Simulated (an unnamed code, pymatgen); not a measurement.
**Indexing a powder pattern**

The list is the powder pattern of one crystalline phase, taken with neutrons of λ = 1.494 Å. It contains Ge and Be.

The pattern is calculated, not measured: kinematic powder neutron diffraction, constant wavelength, bound coherent scattering lengths of natural elements, Lorentz factor 1/(sin² θ cos θ), nuclear scattering alone (pymatgen; no thermal factor). In this Laue class inequivalent planes fall at the same angle; a line is named by one strong member, which may differ between radiations. Listed are the 25 strongest lines between 5° and 75°.

```csv
2θ (°),I
12.024,6.9
24.184,7.6
27.317,7.6
28.216,24.1
33.904,2.6
36.627,7.8
39.514,0.8
42.702,55.6
47.719,100.0
49.396,2.9
49.538,5.8
49.674,40.3
53.421,0.9
54.197,10.7
55.858,2.1
56.363,7.1
59.819,1.0
61.385,2.0
61.621,19.5
63.161,0.9
65.600,8.8
65.942,27.6
71.234,20.1
71.343,23.3
74.413,0.6
```

Find the lattice, the cell and the symmetry.

The lines index on hexagonal axes, where 1/d² = 4(h² + hk + k²)/(3a²) + l²/c². Least squares over the listed lines gives 4/(3a²) = 0.097739 and 1/c² = 0.002184 Å⁻².

| 2θ (°) | 1/d² obs | hkl | 1/d² calc |
| --- | --- | --- | --- |
| 12.024 | 0.01966 | 003 | 0.01966 |
| 24.184 | 0.07864 | 006 | 0.07864 |
| 27.317 | 0.09993 | 101 | 0.09992 |
| 28.216 | 0.10648 | 012 | 0.10648 |
| 33.904 | 0.15235 | 015 | 0.15235 |
| 36.627 | 0.17694 | 009 | 0.17694 |
| 39.514 | 0.20477 | 107 | 0.20478 |
| 42.702 | 0.23755 | 018 | 0.23754 |
| 47.719 | 0.29321 | 110 | 0.29322 |
| 49.396 | 0.31287 | 113 | 0.31288 |
| 49.538 | 0.31456 | 0 0 12 | 0.31456 |
| 49.674 | 0.31618 | 1 0 10 | 0.31618 |
| 53.421 | 0.36206 | 0 1 11 | 0.36206 |
| 54.197 | 0.37186 | 116 | 0.37186 |
| 55.858 | 0.39314 | 021 | 0.39314 |
| 56.363 | 0.39970 | 202 | 0.39970 |
| 59.819 | 0.44557 | 205 | 0.44557 |
| 61.385 | 0.46691 | 1 0 13 | 0.46691 |
| 61.621 | 0.47015 | 119 | 0.47016 |
| 63.161 | 0.49149 | 0 0 15 | 0.49150 |
| 65.600 | 0.52588 | 0 1 14 | 0.52589 |
| 65.942 | 0.53076 | 208 | 0.53076 |
| 71.234 | 0.60778 | 1 1 12 | 0.60778 |
| 71.343 | 0.60940 | 0 2 10 | 0.60940 |
| 74.413 | 0.65528 | 2 0 11 | 0.65527 |

Cell: a = 3.6935 Å, c = 21.3959 Å; volume 252.8 Å³.

All indices obey -h+k+l=3n, so the lattice is rhombohedrally centred (R). The space group sets no further condition on zones or rows. Absences alone leave R3, R-3, R32, R3m and R-3m; intensities must choose among them.

The lines alone don't give the cell's content. In the model, 3 formula units of Be5Ge2 fill the cell, 12.0 Å³ a site, density 3.75 g/cm³.

Structure used (Be5Ge2, R-3m (no. 166)):

```csv
site,atom,x,y,z
6c,Ge,0,0,0.7565
3a,Be,0,0,0
6c,Be,0,0,0.8582
6c,Be,2/3,1/3,0.6820
```

A made-up structure: cell and coordinates come from a r2SCAN relaxation of a made-up starting structure.

Wall times of the underlying runs (Be5Ge2), all on 4 threads of AMD EPYC 9B45 (Zen 5), shared host:

| program | run | level | atoms | k-mesh | cutoff | wall time |
| --- | --- | --- | --- | --- | --- | --- |
| pymatgen | neutron powder pattern | – | – | – | – | 1 s |
| unnamed code | cell relaxation | r2SCAN | 7 | 8×8×8 | 500 eV | 16 s |

[Logs are printed without paths, hosts, clocks, repeated set-up lines and the standing remarks that a program may print on its own settings, such as how far it seeks lower states.]

[A formula made up here can match a known compound.]
